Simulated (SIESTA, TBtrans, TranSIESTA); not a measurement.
# Transport through furandithiolate between two C chains, part 5 of 5

Wanted: T(E) and the current-voltage curve of furandithiolate between two C chains. The current runs along the third cell vector; the first and last atoms are layers of the leads.

SIESTA 5.4.2, TranSIESTA 5.4.2 and TBtrans 5.4.2; PBEsol, numerical atomic orbitals (DZP), PseudoDojo norm-conserving files converted to PSML; Green functions with half-infinite leads (the session's first sound run).

So far. Step 12 (Transmission and current under bias, bias 1.25 V): The current is 52.7 μA for both spins, so I/V is 0.544 G0. TBtrans prints one spin, half of that. Step 13 (The open system under bias, bias 1.5 V): The open region is not held to a fixed charge; it ends 0.059 electron under neutrality, which can shift levels.

## 14. Transmission and current under bias, bias 1.5 V

This step: PBEsol, numerical atomic orbitals (DZP), PseudoDojo norm-conserving files converted to PSML; open system by non-equilibrium Green functions (TBtrans 5.4.2).

File TBT.fdf:

```
TS.Voltage 1.5 eV
%block TBT.k
  1 0 0 0.0
  0 1 0 0.0
  0 0 1 0.0
%endblock TBT.k
%block TBT.Contour.line
  from -2.0125 eV to 2.0125 eV
  delta 0.025 eV
  method mid-rule
%endblock TBT.Contour.line
TBT.T.Bulk true
TBT.DOS.Gf true
TBT.T.Eig 3
TBT.Elecs.Eta 0.0001 eV
TBT.DOS.A true
TBT.Current.Orb true
%include DEV.fdf
```

Launch:

```bash
OMP_NUM_THREADS=1 mpirun -n 4 tbtrans TBT.fdf > main.tbt1.5.out
```

The program printed:

```text
[set-up: chosen lines alone; mixer, timer, moment and ruler lines and repeats of a warning are left out throughout]
                           *  WELCOME TO TBtrans  *
reinit: Reading from file TBT.fdf
reinit: System Label: DEV
tbt: Number of transport k-points = 1
tbt: Electronic temperature (reference)             =  300.0000 K
tbt: Voltage                                        =    1.5000 Volts
tbt:           >> Electrodes <<
tbt: >> Left
tbt:   Chemical shift                               =    0.750000 eV
tbt:   Electronic temperature                       =  300.000000 K
[...]
tbt:   Chemical shift                               =   -0.750000 eV
tbt:   Electronic temperature                       =  300.000000 K
tbt:   Electrode self-energy imaginary Eta          =  0.1000E-03 eV
ts:              >> TBtrans contour <<
 Left principal cell is perfect!
 Right principal cell is perfect!
Region (13): [A]-device
  [ 7 -- 19 ]
  [ 1 -- 6 ]
  [ 7 -- 10 ]
  [ 20 -- 25 ]
Region (3): [TRI] device region
tbt: [memory] sum of electrode and sparse: 1.775 MB
tbt: Estimated file size of DEV.TBT.nc: 11.126 MB
[...]
Currents (ensure entire Fermi function window):
Left -> Right, V [V] / I [A]:  1.50000     V / 0.329176E-04 A
Left -> Right, V [V] / P [W]:  1.50000     V / -.282802E-04 W
```

The job ended after 3.1 s (4 MPI ranks of Arm Neoverse V1, shared host; peak memory 0.21 GiB).

One spin; bias 1.5 V. The transmission by energy, zero at the mean Fermi level:

| energy (eV) | transmission |
| --- | --- |
| -2.000 | 0.895 |
| -1.900 | 0.880 |
| -1.800 | 0.871 |
| -1.700 | 0.867 |
| -1.600 | 0.870 |
| -1.500 | 0.878 |
| -1.400 | 0.890 |
| -1.300 | 0.904 |
| -1.200 | 0.920 |
| -1.100 | 0.932 |
| -1.000 | 0.939 |
| -0.975 | 0.939 |
| -0.900 | 0.936 |
| -0.800 | 0.920 |
| -0.700 | 0.888 |
| -0.600 | 0.842 |
| -0.500 | 0.783 |
| -0.400 | 0.718 |
| -0.300 | 0.650 |
| -0.200 | 0.584 |
| -0.100 | 0.524 |
| 0.000 | 0.471 |
| 0.100 | 0.427 |
| 0.200 | 0.393 |
| 0.300 | 0.370 |
| 0.400 | 0.365 |
| 0.500 | 0.402 |
| 0.600 | 0.739 |
| 0.625 | 1.03 |
| 0.700 | 0.225 |
| 0.800 | 0.195 |
| 0.900 | 0.224 |
| 1.000 | 0.267 |
| 1.100 | 0.343 |
| 1.200 | 0.483 |
| 1.300 | 0.694 |
| 1.375 | 0.782 |
| 1.400 | 0.770 |
| 1.500 | 0.572 |
| 1.600 | 0.382 |
| 1.700 | 0.278 |
| 1.800 | 0.225 |
| 1.900 | 0.197 |
| 2.000 | 0.185 |

The current is 65.8 μA for both spins, so I/V is 0.566 G0. TBtrans prints one spin, half of that.

## 15. The series together

The runs compared:

| bias (V) | current (A, both spins) |
| --- | --- |
| 0.25 | 9.20e-6 |
| 0.5 | 1.86e-5 |
| 0.75 | 2.89e-5 |
| 1 | 4.02e-5 |
| 1.25 | 5.27e-5 |
| 1.5 | 6.58e-5 |

The runs together. Transmission against energy, zero at the mean Fermi level:

| energy (eV) | 0.25 | 0.5 | 0.75 | 1 | 1.25 | 1.5 |
| --- | --- | --- | --- | --- | --- | --- |
| -2.000 | 0.890 | 0.891 | 0.892 | 0.893 | 0.894 | 0.895 |
| -1.900 | 0.890 | 0.887 | 0.885 | 0.883 | 0.881 | 0.880 |
| -1.800 | 0.895 | 0.890 | 0.884 | 0.879 | 0.875 | 0.871 |
| -1.700 | 0.905 | 0.897 | 0.889 | 0.881 | 0.874 | 0.867 |
| -1.600 | 0.920 | 0.910 | 0.899 | 0.888 | 0.879 | 0.870 |
| -1.500 | 0.939 | 0.926 | 0.913 | 0.900 | 0.888 | 0.878 |
| -1.400 | 0.958 | 0.944 | 0.930 | 0.915 | 0.902 | 0.890 |
| -1.300 | 0.977 | 0.962 | 0.947 | 0.932 | 0.917 | 0.904 |
| -1.200 | 0.990 | 0.977 | 0.962 | 0.947 | 0.933 | 0.920 |
| -1.125 | 0.994 | 0.983 | 0.970 | 0.956 | 0.942 | 0.930 |
| -1.100 | 0.994 | 0.984 | 0.971 | 0.958 | 0.945 | 0.932 |
| -1.075 | 0.993 | 0.984 | 0.972 | 0.960 | 0.947 | 0.935 |
| -1.050 | 0.991 | 0.983 | 0.972 | 0.960 | 0.948 | 0.937 |
| -1.025 | 0.989 | 0.982 | 0.972 | 0.961 | 0.949 | 0.938 |
| -1.000 | 0.985 | 0.979 | 0.971 | 0.960 | 0.949 | 0.939 |
| -0.900 | 0.960 | 0.960 | 0.956 | 0.950 | 0.943 | 0.936 |
| -0.800 | 0.918 | 0.924 | 0.926 | 0.925 | 0.923 | 0.920 |
| -0.700 | 0.861 | 0.873 | 0.880 | 0.885 | 0.887 | 0.888 |
| -0.600 | 0.793 | 0.809 | 0.821 | 0.830 | 0.837 | 0.842 |
| -0.500 | 0.720 | 0.738 | 0.754 | 0.766 | 0.776 | 0.783 |
| -0.400 | 0.646 | 0.666 | 0.682 | 0.696 | 0.708 | 0.718 |
| -0.300 | 0.577 | 0.596 | 0.612 | 0.627 | 0.640 | 0.650 |
| -0.200 | 0.515 | 0.532 | 0.547 | 0.562 | 0.574 | 0.584 |
| -0.100 | 0.464 | 0.476 | 0.490 | 0.503 | 0.514 | 0.524 |
| 0.000 | 0.436 | 0.432 | 0.442 | 0.452 | 0.462 | 0.471 |
| 0.100 | 0.676 | 0.412 | 0.406 | 0.412 | 0.420 | 0.427 |
| 0.200 | 0.301 | 0.963 | 0.394 | 0.384 | 0.388 | 0.393 |
| 0.300 | 0.281 | 0.275 | 0.691 | 0.383 | 0.370 | 0.370 |
| 0.325 | 0.276 | 0.272 | 0.950 | 0.394 | 0.369 | 0.367 |
| 0.400 | 0.262 | 0.263 | 0.249 | 0.609 | 0.384 | 0.365 |
| 0.425 | 0.258 | 0.259 | 0.248 | 1.00 | 0.401 | 0.368 |
| 0.500 | 0.247 | 0.250 | 0.245 | 0.229 | 0.629 | 0.402 |
| 0.600 | 0.237 | 0.240 | 0.240 | 0.227 | 0.223 | 0.739 |
| 0.700 | 0.231 | 0.236 | 0.237 | 0.231 | 0.210 | 0.225 |
| 0.800 | 0.231 | 0.237 | 0.241 | 0.239 | 0.226 | 0.195 |
| 0.900 | 0.237 | 0.246 | 0.253 | 0.255 | 0.247 | 0.224 |
| 1.000 | 0.255 | 0.268 | 0.280 | 0.286 | 0.284 | 0.267 |
| 1.100 | 0.288 | 0.309 | 0.330 | 0.346 | 0.353 | 0.343 |
| 1.200 | 0.348 | 0.385 | 0.423 | 0.457 | 0.479 | 0.483 |
| 1.300 | 0.455 | 0.517 | 0.581 | 0.636 | 0.676 | 0.694 |
| 1.400 | 0.621 | 0.697 | 0.752 | 0.778 | 0.780 | 0.770 |
| 1.500 | 0.753 | 0.751 | 0.714 | 0.661 | 0.611 | 0.572 |
| 1.600 | 0.658 | 0.579 | 0.508 | 0.452 | 0.411 | 0.382 |
| 1.700 | 0.465 | 0.400 | 0.353 | 0.319 | 0.295 | 0.278 |
| 1.800 | 0.335 | 0.296 | 0.269 | 0.249 | 0.235 | 0.225 |
| 1.900 | 0.266 | 0.243 | 0.226 | 0.213 | 0.204 | 0.197 |
| 2.000 | 0.233 | 0.218 | 0.206 | 0.197 | 0.190 | 0.185 |

## 16. Current against voltage

This step: PBEsol, numerical atomic orbitals (DZP), PseudoDojo norm-conserving files converted to PSML; open system by non-equilibrium Green functions (SIESTA post-processed).

The currents of all voltages are gathered, beside the estimate that a fixed zero-bias T(E) would give.

Table of current through one cell, both spins by bias:

| bias (V) | self-consistent (μA) | from the zero-bias transmission (μA) |
| --- | --- | --- |
| 0.000 | 0 | 0 |
| 0.250 | 9.20 | 9.67 |
| 0.500 | 18.6 | 17.7 |
| 0.750 | 28.9 | 26.1 |
| 1.000 | 40.2 | 35.2 |
| 1.250 | 52.7 | 45.0 |
| 1.500 | 65.8 | 55.5 |

## 17. The junction at zero bias: eta = 0.01

This step: PBEsol, numerical atomic orbitals (DZP), PseudoDojo norm-conserving files converted to PSML; open system by non-equilibrium Green functions (TranSIESTA 5.4.2).

Changed here: eta 0.01 eV. The broadening keeps the self-energies finite; too much of it smears T(E).

File DEV.fdf:

```
SystemLabel DEV
NumberOfAtoms 25
NumberOfSpecies 4
%block ChemicalSpeciesLabel
  1 6 C
  2 16 S
  3 1 H
  4 8 O
%endblock ChemicalSpeciesLabel
LatticeConstant 1.0 Ang
%block LatticeVectors
  13.037247 0.000000 0.000000
  0.000000 9.000000 0.000000
  0.000000 0.000000 27.796685
%endblock LatticeVectors
AtomicCoordinatesFormat Ang
%block AtomicCoordinatesAndAtomicSpecies
  6.518624 4.500000 0.640000 1
  6.518624 4.500000 1.920000 1
  6.518624 4.500000 3.200000 1
  6.518624 4.500000 4.480000 1
  6.518624 4.500000 5.760000 1
  6.518624 4.500000 7.040000 1
  6.518624 4.500000 8.320000 1
  6.518624 4.500000 9.600000 1
  7.288869 4.500009 11.171376 2
  7.599806 4.500010 12.880809 1
  9.787247 4.500012 13.067274 3
  8.812696 4.500010 13.535436 1
  6.589421 4.500006 13.794983 4
  8.523318 4.499999 14.922528 1
  7.148519 4.500000 15.039180 1
  9.235031 4.499993 15.735956 3
  6.174122 4.500002 16.480929 2
  6.518624 4.500000 18.196685 1
  6.518624 4.500000 19.476685 1
  6.518624 4.500000 20.756685 1
  6.518624 4.500000 22.036685 1
  6.518624 4.500000 23.316685 1
  6.518624 4.500000 24.596685 1
  6.518624 4.500000 25.876685 1
  6.518624 4.500000 27.156685 1
%endblock AtomicCoordinatesAndAtomicSpecies
XC.Functional GGA
XC.Authors PBEsol
PAO.BasisSize DZP
PAO.EnergyShift 0.01 Ry
PAO.SplitNorm 0.15
Mesh.Cutoff 300 Ry
ElectronicTemperature 300 K
Spin non-polarized
MaxSCFIterations 200
SCF.MustConverge true
SCF.DM.Tolerance 0.002
SCF.H.Tolerance 0.03 eV
TS.SCF.DM.Tolerance 0.0001
TS.SCF.H.Tolerance 2.205e-04 Ry
SCF.Mixer.Method Pulay
SCF.Mixer.Weight 0.1
SCF.Mixer.History 10
WriteMullikenPop 1
%block kgrid.MonkhorstPack
  1 0 0 0.0
  0 1 0 0.0
  0 0 6 0.0
%endblock kgrid.MonkhorstPack
%block TS.Elecs
  Left
  Right
%endblock TS.Elecs
%block TS.Elec.Left
  HS ELEC.TSHS
  DM-init bulk
  chemical-potential Left
  semi-inf-direction -A3
  electrode-position 1
  bulk true
  Eta 0.01 eV
  Out-of-core true
  tbt.Out-of-core false
%endblock TS.Elec.Left
%block TS.Elec.Right
  HS ELEC.TSHS
  DM-init bulk
  chemical-potential Right
  semi-inf-direction +A3
  electrode-position end -1
  bulk true
  Eta 0.01 eV
  Out-of-core true
  tbt.Out-of-core false
%endblock TS.Elec.Right
%block TS.ChemPots
  Left
  Right
%endblock TS.ChemPots
%block TS.ChemPot.Left
  mu V/2
  contour.eq
    begin
      C-Left
      T-Left
    end
%endblock TS.ChemPot.Left
%block TS.Contour.C-Left
  part circle
  from -40.0 eV + V/2 to -10 kT + V/2
  points 25
  method g-legendre
%endblock TS.Contour.C-Left
%block TS.Contour.T-Left
  part tail
  from prev to inf
  points 10
  method g-fermi
%endblock TS.Contour.T-Left
%block TS.ChemPot.Right
  mu -V/2
  contour.eq
    begin
      C-Right
      T-Right
    end
%endblock TS.ChemPot.Right
%block TS.Contour.C-Right
  part circle
  from -40.0 eV - V/2 to -10 kT - V/2
  points 25
  method g-legendre
%endblock TS.Contour.C-Right
%block TS.Contour.T-Right
  part tail
  from prev to inf
  points 10
  method g-fermi
%endblock TS.Contour.T-Right
TS.Elecs.Neglect.Principal true
TS.Contours.Eq.Pole 2.5 eV
%block TS.Contours.nEq
  neq
%endblock TS.Contours.nEq
%block TS.Contour.nEq.neq
  part line
  from -|V|/2 - 5 kT to |V|/2 + 5 kT
  delta 0.02 eV
  method mid-rule
%endblock TS.Contour.nEq.neq
SaveElectrostaticPotential true
DM.UseSaveDM true
SolutionMethod transiesta
TS.Voltage 0 eV
TS.SCF.dQ.Converge false
TS.Contours.nEq.Eta 0.005 eV
```

Launch:

```bash
OMP_NUM_THREADS=1 mpirun -n 4 siesta DEV.fdf > main.v0.scf0.out
```

The program printed:

```text
[...]
initatomlists: Number of atoms, orbitals, and projectors:     25   309   219
siesta: k-grid: Number of k-points = 4
ts: Voltage                                         =    0.0000 Volts
Attempting to read DM, EDM from TSDE file... Failed...
Attempting to read DM from file... Failed...
InitMesh: MESH = 144 x 96 x 300 = 4147200
[...]
iscf     Eharris(eV)        E_KS(eV)     FreeEng(eV)     dDmax    Ef(eV) dHmax(eV)
[...]
ts-scf:   13    -5533.478106    -5533.394808    -5533.394808  0.005745 -4.781960  0.056266
[...]
ts-q:    50.299    22.363     1.623    22.363     1.642 -0.732E-01
ts-scf:   16    -5533.382347    -5533.384085    -5533.384085  0.000044 -4.781960  0.000517
[...]
SCF Convergence by DM+H criterion
max |DM_out - DM_in|         :     0.0000438831
max |H_out - H_in|      (eV) :     0.0005174694
     Q(TS) - Q(dev)          :    -0.0732388728
SCF cycle converged after 16 iterations
Total charge                  [Q]  :     99.92676
Excess charge                [dQ]  : -7.32389E-02
siesta:         Total =   -4309.988445
siesta:         Fermi =      -4.781960
dhscf: Vacuum level (max, mean) =   -0.068227   -0.248970 eV
Job completed
```

Run time: 32 s. Hardware: 4 MPI ranks; peak memory 1.3 GiB.

This step gave:

```
excess charge of the open region : -0.0732 e
```

The open region is not held to a fixed charge; it ends 0.073 electron under neutrality, which can shift levels. The largest force on an atom between the electrode layers and over 3 Å from them is 4.1 eV/Å, so this geometry lies far from its minimum at this level.

## 18. T(E) at 0 V: eta = 0.01

This step: PBEsol, numerical atomic orbitals (DZP), PseudoDojo norm-conserving files converted to PSML; open system by non-equilibrium Green functions (TBtrans 5.4.2).

Edit TBT.fdf of step 14 so:

```diff
@@ -1,2 +1,2 @@
-TS.Voltage 1.5 eV
+TS.Voltage 0 eV
 %block TBT.k
@@ -14,3 +14,3 @@
 TBT.T.Eig 3
-TBT.Elecs.Eta 0.0001 eV
+TBT.Elecs.Eta 0.01 eV
 TBT.DOS.A true
```

Launch:

```bash
OMP_NUM_THREADS=1 mpirun -n 4 tbtrans TBT.fdf > main.v0.tbt0.out
```

The program printed:

```text
[set-up: chosen lines alone; mixer, timer, moment and ruler lines and repeats of a warning are left out throughout]
                           *  WELCOME TO TBtrans  *
reinit: Reading from file TBT.fdf
reinit: System Label: DEV
tbt: Number of transport k-points = 1
tbt: Electronic temperature (reference)             =  300.0000 K
tbt: No applied bias
tbt:           >> Electrodes <<
tbt: >> Left
tbt:   Chemical shift                               =    0.000000 eV
tbt:   Electronic temperature                       =  300.000000 K
[...]
tbt:   Chemical shift                               =    0.000000 eV
tbt:   Electronic temperature                       =  300.000000 K
tbt:   Electrode self-energy imaginary Eta          =  0.1000E-01 eV
ts:              >> TBtrans contour <<
 Left principal cell is perfect!
 Right principal cell is perfect!
Region (13): [A]-device
  [ 7 -- 19 ]
  [ 1 -- 6 ]
  [ 7 -- 10 ]
  [ 20 -- 25 ]
Region (3): [TRI] device region
tbt: [memory] sum of electrode and sparse: 1.775 MB
tbt: Estimated file size of DEV.TBT.nc: 11.126 MB
[...]
Currents (ensure entire Fermi function window):
Left -> Right, V [V] / I [A]:  0.00000     V /  0.00000     A
Left -> Right, V [V] / P [W]:  0.00000     V /  0.00000     W
```

Wall time 2.4 s (4 MPI ranks); peak memory 0.21 GiB.

This step gave:

| Quantity | Value |
| --- | --- |
| transmission at the Fermi level | 0.4628 |
| open channels of the lead | 1.965 |
| conductance | 0.5117 G₀ |
| thermopower | -11.92 μV/K |

One spin. Transmission against energy, zero at the Fermi level:

| energy (eV) | transmission |
| --- | --- |
| -2.000 | 0.886 |
| -1.900 | 0.886 |
| -1.800 | 0.891 |
| -1.700 | 0.902 |
| -1.600 | 0.918 |
| -1.500 | 0.936 |
| -1.400 | 0.957 |
| -1.300 | 0.976 |
| -1.200 | 0.990 |
| -1.100 | 0.995 |
| -1.000 | 0.987 |
| -0.900 | 0.963 |
| -0.800 | 0.921 |
| -0.700 | 0.863 |
| -0.600 | 0.795 |
| -0.500 | 0.721 |
| -0.400 | 0.646 |
| -0.300 | 0.576 |
| -0.200 | 0.514 |
| -0.100 | 0.464 |
| 0.000 | 0.463 |
| 0.050 | 0.965 |
| 0.100 | 0.330 |
| 0.200 | 0.305 |
| 0.300 | 0.282 |
| 0.400 | 0.261 |
| 0.500 | 0.244 |
| 0.600 | 0.232 |
| 0.700 | 0.225 |
| 0.800 | 0.223 |
| 0.900 | 0.226 |
| 1.000 | 0.238 |
| 1.100 | 0.261 |
| 1.200 | 0.304 |
| 1.300 | 0.381 |
| 1.400 | 0.513 |
| 1.500 | 0.683 |
| 1.575 | 0.739 |
| 1.600 | 0.726 |
| 1.700 | 0.563 |
| 1.800 | 0.397 |
| 1.900 | 0.301 |
| 2.000 | 0.252 |

The conductance is 0.512 G0, 2.8 % under that of the case first run. That is a thermal mean; T at the Fermi level itself gives 0.463 G0. The largest eigenchannels at the Fermi level pass 0.37 and 0.090.

## 19. Current against voltage

This step: PBEsol, numerical atomic orbitals (DZP), PseudoDojo norm-conserving files converted to PSML; open system by non-equilibrium Green functions (SIESTA post-processed).

The run finished with changed settings (eta = 0.01); it serves as a test.

## 20. Summary of results

```json
{"conductance, first run": "0.526 G₀", "conductance, eta 0.01 eV, no harm here": "0.512 G₀", "current at 1.5 V, first run": "65.8 μA"}
```

**Reading.** The junction conducts 0.526 G0 at zero bias and carries 65.8 μA at 1.5 V. In the case first run the junction passes 26 % of what the lead's channels allow. A band edge or a sharp feature lies within a few thermal energies of the Fermi level, so the conductance differs from T(E_F), and it and the thermopower move with small shifts of the levels. At 1.5 V the self-consistent current is 1.2 times what the zero-bias transmission gives. The geometry stands as built, unrelaxed; at zero bias the first case bears forces up to 4.1 eV/Å on atoms away from the electrode layers. Semilocal functionals misplace molecular levels, as a rule towards the Fermi level. In the first case T(E) lies between 0.36 and 1.1 within 0.08 eV of the Fermi level, so small shifts of the levels move the conductance much. The leads are evenly spaced chains of single atoms, an idealisation: real ones can dimerise or buckle, and some carry moments. Of the session's 24 records, 7 are not shown: repeated electrode runs and relaxations, cycles of the same form as earlier ones, some side tests of settings, or summaries that rest on unsound runs.

[Logs are printed without paths, hosts, clocks, repeated set-up lines and the standing remarks that a program may print on its own settings, such as how far it seeks lower states.]

[Hosts, paths, dates, database ids (printed as entryN), source tags and the programs' standing remarks are cut or masked in the printed files.]

[The hand estimate by Mott's formula is printed only where it lies within 25 % of the full integral.]
